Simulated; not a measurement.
## Neighbourhoods of single atoms in H-capped CdS nanowire along [112] (50 atoms)

The cell holds 50 atoms: 15 Cd, 13 S and 22 H. Its edges and angles: a = 21.004 Å, b = 20.598 Å, c = 7.126 Å, α = 90.0°, β = 90.0°, γ = 90.0°. It derives from CdS (zinc-blende). Hexagon section of size parameter 5.53 Å cut from zinc-blende CdS (a = 5.818 Å) along [112], 1 period, broken bonds capped with H, 10 Å of vacuum. Regions: wire, 28 atoms (15 Cd and 13 S); hydrogen, 22 atoms (22 H). Vacuum lies along a and b. The structure repeats along c.

Method: Kohn-Sham DFT, PBE, PAW (set soft_2), plane waves (cutoff 420 eV, k-mesh 1×1×2, gaussian smearing of 0.05 eV), at the geometry as built.

The whole cell was solved; only parts of it are printed.

The surroundings of H50, which bears the longest force, nearest first, numbered as they follow in the input and with coordinates relative to it.

| atom | x | y | z | distance (Å) | bonds | Löwdin charge (e) | Fx | Fy | Fz (eV/Å) |
| --- | --- | --- | --- | --- | --- | --- | --- | --- | --- |
| H50 | 0.00 | 0.00 | 0.00 | 0.00 | 1 | -0.27 | -0.34 | 0.51 | 1.83 |
| H45 | -0.65 | 0.01 | 1.17 | 1.34 | 1 | -0.26 | 0.87 | 0.32 | -1.06 |
| Cd28 | 0.01 | -0.57 | -1.56 | 1.66 | 4 | 1.22 | 1.32 | 0.04 | -1.02 |
| H49 | 1.42 | -0.01 | -2.43 | 2.81 | 1 | -0.40 | -0.01 | 0.12 | -0.01 |
| Cd24 | -2.05 | -0.56 | 1.98 | 2.90 | 4 | 1.21 | 0.23 | -0.66 | 0.05 |
| S25 | -2.07 | 0.25 | -2.78 | 3.48 | 4 | -0.63 | -0.14 | -0.03 | 0.22 |
| S27 | 0.05 | -3.09 | -1.60 | 3.48 | 4 | -0.63 | -1.25 | 0.21 | 0.00 |
| H46 | -2.03 | 1.59 | -2.79 | 3.80 | 1 | 0.19 | 0.02 | 0.23 | 0.05 |
| H48 | 1.11 | -3.53 | -0.95 | 3.82 | 1 | 0.21 | 0.71 | -0.26 | 0.52 |
| S17 | -4.08 | 0.28 | 0.76 | 4.16 | 4 | -0.62 | 0.01 | 0.37 | -0.05 |
| S23 | -1.99 | -3.10 | 1.98 | 4.18 | 4 | -1.08 | -0.77 | 0.58 | 0.15 |
| H47 | 1.42 | -3.39 | 2.35 | 4.37 | 1 | -0.47 | 0.54 | 0.25 | -0.31 |
| Cd22 | -2.05 | -3.92 | -0.39 | 4.45 | 4 | 1.27 | 0.26 | -0.86 | 0.26 |
| Cd16 | -4.11 | -0.60 | -1.61 | 4.45 | 4 | 1.27 | 0.07 | -0.20 | 0.11 |
| H40 | -4.07 | 1.63 | 0.77 | 4.46 | 1 | 0.18 | -0.01 | -0.06 | -0.01 |
| S25 | -2.07 | 0.25 | 4.34 | 4.82 | 4 | -0.63 | -0.14 | -0.03 | 0.22 |
| H49 | 1.42 | -0.01 | 4.70 | 4.91 | 1 | -0.40 | -0.01 | 0.12 | -0.01 |
| Cd26 | 0.03 | -3.90 | 3.17 | 5.03 | 4 | 1.23 | 0.88 | -0.26 | -0.46 |
| H46 | -2.03 | 1.59 | 4.33 | 5.04 | 1 | 0.19 | 0.02 | 0.23 | 0.05 |
| S15 | -4.09 | -3.08 | -1.59 | 5.36 | 4 | -1.07 | 0.08 | 0.71 | 0.06 |
| Cd26 | 0.03 | -3.90 | -3.96 | 5.56 | 4 | 1.23 | 0.88 | -0.26 | -0.46 |
| Cd24 | -2.05 | -0.56 | -5.15 | 5.57 | 4 | 1.21 | 0.23 | -0.66 | 0.05 |
| Cd28 | 0.01 | -0.57 | 5.56 | 5.59 | 4 | 1.22 | 1.32 | 0.04 | -1.02 |
| H45 | -0.65 | 0.01 | -5.96 | 5.99 | 1 | -0.26 | 0.87 | 0.32 | -1.06 |
| H47 | 1.42 | -3.39 | -4.77 | 6.02 | 1 | -0.47 | 0.54 | 0.25 | -0.31 |
| S23 | -1.99 | -3.10 | -5.14 | 6.33 | 4 | -1.08 | -0.77 | 0.58 | 0.15 |
| S27 | 0.05 | -3.09 | 5.53 | 6.34 | 4 | -0.63 | -1.25 | 0.21 | 0.00 |
| Cd12 | -6.11 | -0.58 | 1.94 | 6.44 | 4 | 1.22 | -0.20 | -0.32 | 0.19 |
| Cd14 | -4.09 | -3.89 | 3.17 | 6.48 | 4 | 1.25 | -0.02 | -0.71 | -0.51 |

The column of bonds counts only the pairs H-Cd within 2.12 Å, H-S within 1.70 Å, Cd-S within 2.98 Å; other neighbours, such as metal atoms beside each other in a compound, aren't counted, and periodic images can show an atom twice.

The surroundings of H48, whose charge lies farthest from its element's mean, nearest first, numbered as they follow in the input and with coordinates relative to it.

| atom | x | y | z | distance (Å) | bonds | Löwdin charge (e) | Fx | Fy | Fz (eV/Å) |
| --- | --- | --- | --- | --- | --- | --- | --- | --- | --- |
| H48 | 0.00 | 0.00 | 0.00 | 0.00 | 1 | 0.21 | 0.71 | -0.26 | 0.52 |
| S27 | -1.06 | 0.44 | -0.65 | 1.32 | 4 | -0.63 | -1.25 | 0.21 | 0.00 |
| Cd28 | -1.10 | 2.96 | -0.61 | 3.22 | 4 | 1.22 | 1.32 | 0.04 | -1.02 |
| Cd26 | -1.08 | -0.37 | -3.01 | 3.22 | 4 | 1.23 | 0.88 | -0.26 | -0.46 |
| Cd22 | -3.16 | -0.39 | 0.56 | 3.24 | 4 | 1.27 | 0.26 | -0.86 | 0.26 |
| H47 | 0.31 | 0.14 | 3.31 | 3.32 | 1 | -0.47 | 0.54 | 0.25 | -0.31 |
| H42 | 0.28 | -3.19 | 0.92 | 3.33 | 1 | -0.39 | 0.41 | 0.16 | -0.25 |
| H50 | -1.11 | 3.53 | 0.95 | 3.82 | 1 | -0.27 | -0.34 | 0.51 | 1.83 |
| H49 | 0.31 | 3.52 | -1.48 | 3.83 | 1 | -0.40 | -0.01 | 0.12 | -0.01 |
| H47 | 0.31 | 0.14 | -3.82 | 3.84 | 1 | -0.47 | 0.54 | 0.25 | -0.31 |
| H43 | -0.01 | -3.36 | -2.39 | 4.13 | 1 | 0.19 | 0.22 | -0.08 | 0.19 |
| Cd26 | -1.08 | -0.37 | 4.12 | 4.27 | 4 | 1.23 | 0.88 | -0.26 | -0.46 |
| S23 | -3.10 | 0.43 | 2.93 | 4.29 | 4 | -1.08 | -0.77 | 0.58 | 0.15 |
| Cd18 | -1.11 | -3.79 | 1.74 | 4.31 | 4 | 1.26 | 0.30 | 0.03 | -0.31 |
| S21 | -3.12 | -2.93 | 0.58 | 4.32 | 4 | -1.06 | -0.29 | 0.97 | 0.06 |
| S19 | -1.11 | -2.92 | -3.02 | 4.34 | 4 | -0.62 | -0.41 | 0.33 | 0.06 |
| H45 | -1.76 | 3.54 | 2.12 | 4.49 | 1 | -0.26 | 0.87 | 0.32 | -1.06 |
| S19 | -1.11 | -2.92 | 4.11 | 5.16 | 4 | -0.62 | -0.41 | 0.33 | 0.06 |
| S23 | -3.10 | 0.43 | -4.19 | 5.23 | 4 | -1.08 | -0.77 | 0.58 | 0.15 |
| Cd24 | -3.16 | 2.97 | 2.93 | 5.23 | 4 | 1.21 | 0.23 | -0.66 | 0.05 |
| Cd20 | -3.18 | -3.77 | -1.80 | 5.25 | 4 | 1.24 | -0.15 | -0.10 | 0.27 |
| S15 | -5.20 | 0.45 | -0.64 | 5.26 | 4 | -1.07 | 0.08 | 0.71 | 0.06 |
| S25 | -3.18 | 3.78 | -1.83 | 5.27 | 4 | -0.63 | -0.14 | -0.03 | 0.22 |
| H43 | -0.01 | -3.36 | 4.73 | 5.81 | 1 | 0.19 | 0.22 | -0.08 | 0.19 |
| H41 | -1.11 | -5.46 | 1.74 | 5.84 | 1 | -0.36 | 0.12 | -0.80 | 0.02 |
| Cd14 | -5.20 | -0.36 | -3.00 | 6.01 | 4 | 1.25 | -0.02 | -0.71 | -0.51 |
| Cd16 | -5.22 | 2.93 | -0.66 | 6.02 | 4 | 1.27 | 0.07 | -0.20 | 0.11 |
| Cd24 | -3.16 | 2.97 | -4.20 | 6.03 | 4 | 1.21 | 0.23 | -0.66 | 0.05 |
| H46 | -3.14 | 5.12 | -1.84 | 6.28 | 1 | 0.19 | 0.02 | 0.23 | 0.05 |
| H45 | -1.76 | 3.54 | -5.01 | 6.38 | 1 | -0.26 | 0.87 | 0.32 | -1.06 |

The column of bonds counts only the pairs H-Cd within 2.12 Å, H-S within 1.70 Å, Cd-S within 2.98 Å; other neighbours, such as metal atoms beside each other in a compound, aren't counted, and periodic images can show an atom twice.

The surroundings of S7, picked at random, nearest first, numbered as they follow in the input and with coordinates relative to it.

| atom | x | y | z | distance (Å) | bonds | Löwdin charge (e) | Fx | Fy | Fz (eV/Å) |
| --- | --- | --- | --- | --- | --- | --- | --- | --- | --- |
| S7 | 0.00 | 0.00 | 0.00 | 0.00 | 4 | -1.06 | 0.09 | 1.17 | 0.07 |
| Cd8 | -2.02 | -0.85 | 1.19 | 2.50 | 4 | 1.24 | 0.17 | -0.22 | 0.37 |
| Cd6 | 0.00 | -0.86 | -2.35 | 2.50 | 4 | 1.24 | 0.04 | -0.37 | -0.16 |
| Cd20 | 2.04 | -0.85 | 1.22 | 2.52 | 4 | 1.24 | -0.15 | -0.10 | 0.27 |
| Cd14 | 0.02 | 2.56 | 0.02 | 2.56 | 4 | 1.25 | -0.02 | -0.71 | -0.51 |
| H44 | 2.04 | -2.50 | 1.19 | 3.44 | 1 | -0.41 | 0.04 | -0.93 | -0.02 |
| H36 | 0.02 | -2.55 | -2.33 | 3.46 | 1 | -0.39 | 0.00 | -0.39 | -0.07 |
| H37 | -2.07 | -2.50 | 1.23 | 3.47 | 1 | -0.41 | -0.08 | -0.88 | 0.01 |
| S2 | -4.08 | 0.04 | 0.02 | 4.08 | 4 | -0.62 | -0.02 | -0.15 | 0.20 |
| S9 | -2.05 | 0.03 | -3.54 | 4.09 | 4 | -1.07 | -0.07 | 0.59 | 0.16 |
| S21 | 2.10 | -0.01 | -3.53 | 4.10 | 4 | -1.06 | -0.29 | 0.97 | 0.06 |
| S19 | 4.11 | 0.00 | 0.00 | 4.11 | 4 | -0.62 | -0.41 | 0.33 | 0.06 |
| S15 | 0.01 | 3.37 | 2.38 | 4.12 | 4 | -1.07 | 0.08 | 0.71 | 0.06 |
| S9 | -2.05 | 0.03 | 3.58 | 4.13 | 4 | -1.07 | -0.07 | 0.59 | 0.16 |
| S23 | 2.12 | 3.35 | -1.17 | 4.13 | 4 | -1.08 | -0.77 | 0.58 | 0.15 |
| S11 | -2.06 | 3.40 | -1.20 | 4.16 | 4 | -1.08 | 0.46 | 0.04 | 0.35 |
| S21 | 2.10 | -0.01 | 3.60 | 4.16 | 4 | -1.06 | -0.29 | 0.97 | 0.06 |
| Cd10 | -2.01 | 2.51 | 3.56 | 4.80 | 4 | 1.27 | -0.28 | -0.67 | 0.34 |
| Cd10 | -2.01 | 2.51 | -3.56 | 4.80 | 4 | 1.27 | -0.28 | -0.67 | 0.34 |
| Cd1 | -4.12 | -0.84 | -2.34 | 4.81 | 4 | 1.26 | 0.37 | -0.20 | -0.18 |
| Cd22 | 2.05 | 2.53 | -3.55 | 4.81 | 4 | 1.27 | 0.26 | -0.86 | 0.26 |
| Cd18 | 4.11 | -0.86 | -2.37 | 4.82 | 4 | 1.26 | 0.30 | 0.03 | -0.31 |
| Cd3 | -4.11 | 2.54 | 0.03 | 4.83 | 4 | 1.22 | -0.74 | 0.07 | -0.79 |
| Cd22 | 2.05 | 2.53 | 3.58 | 4.84 | 4 | 1.27 | 0.26 | -0.86 | 0.26 |
| Cd6 | 0.00 | -0.86 | 4.78 | 4.85 | 4 | 1.24 | 0.04 | -0.37 | -0.16 |
| Cd26 | 4.14 | 2.55 | 0.01 | 4.86 | 4 | 1.23 | 0.88 | -0.26 | -0.46 |

The column of bonds counts only the pairs H-Cd within 2.12 Å, H-S within 1.70 Å, Cd-S within 2.98 Å; other neighbours, such as metal atoms beside each other in a compound, aren't counted, and periodic images can show an atom twice.

Length of the force by element:

| element | coordination | atoms | mean length of the force (eV/Å) | spread | least | most |
| --- | --- | --- | --- | --- | --- | --- |
| Cd | all | 15 | 0.729 | 0.379 | 0.237 | 1.67 |
| H | all | 22 | 0.730 | 0.499 | 0.0568 | 1.93 |
| S | all | 13 | 0.722 | 0.316 | 0.249 | 1.26 |

Löwdin charges by element (they lack the spilled electrons, 0.074 e an atom on average):

| element | coordination | atoms | mean charge (e) | spread | least | most |
| --- | --- | --- | --- | --- | --- | --- |
| Cd | all | 15 | 1.24 | 0.0196 | 1.21 | 1.27 |
| H | all | 22 | -0.188 | 0.267 | -0.479 | 0.207 |
| S | all | 13 | -0.830 | 0.221 | -1.08 | -0.621 |

Caps of real hydrogen don't mimic the fractional bonds of a polar compound, so surface states and strained caps may belong to the model. The Löwdin charges lack the electrons that the projection spills, 0.074 e an atom on average.

The run (SCF and DOS, PBE, Cd15H22S13, 50 atoms, k-mesh 1×1×2, cutoff 420 eV) took 35 s on 8 threads of Intel Xeon 6975P-C (Granite Rapids), shared host.

[Hosts, paths, dates, database ids (printed as entryN), source tags and the programs' standing remarks are cut or masked in the printed files.]
